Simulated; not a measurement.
Entries from a set of simulations; values are calculated unless marked as measured.

```
A hypothetical structure for Sn2As3Ru2
1.0
     1.90044    1.09722   11.20162
    -1.90044    1.09722   11.20162
     0.00000   -2.19444   11.20162
Sn Ru As
2 2 3
Direct
  0.13328 0.13328 0.13328
  0.86672 0.86672 0.86672
  0.30332 0.30332 0.30332
  0.69668 0.69668 0.69668
  0.40751 0.40751 0.40751
  0.59249 0.59249 0.59249
  0.00000 0.00000 0.00000
# method: DFT, r2SCAN, plane-wave PAW, files of the set soft_1, scalar-relativistic, no spin, cell and ions relaxed at zero pressure; PAW set soft_1 (and 1 further level or step)
# program: unnamed code
# settings of one run: cutoff 500 eV, 8×8×8 k-mesh, Fermi-Dirac occupations, smearing width 0.05 eV, PAW set soft 1
# cost: 2 runs, 1.7 min in all on 4 threads of Intel Xeon 6975P-C (Granite Rapids), shared host (the runs of this entry)
# notes: Bands cross the Fermi level, so it is a metal or semimetal at this level. The electron count is odd, which forces that without spin polarisation or a larger cell. The runs have no spin, and magnetism wasn’t tested.
# space group, relaxed: R-3m
# conventional cell: a = 3.801, b = 3.801, c = 33.605 Å; α = 90.0°, β = 90.0°, γ = 120.0°
# volume per atom: 20.02 Å³ (guess 19.76)
```

[Logs are printed without paths, hosts, clocks, repeated set-up lines and the standing remarks that a program may print on its own settings, such as how far it seeks lower states.]

[Hosts, paths, dates, database ids (printed as entryN), source tags and the programs' standing remarks are cut or masked in the printed files.]
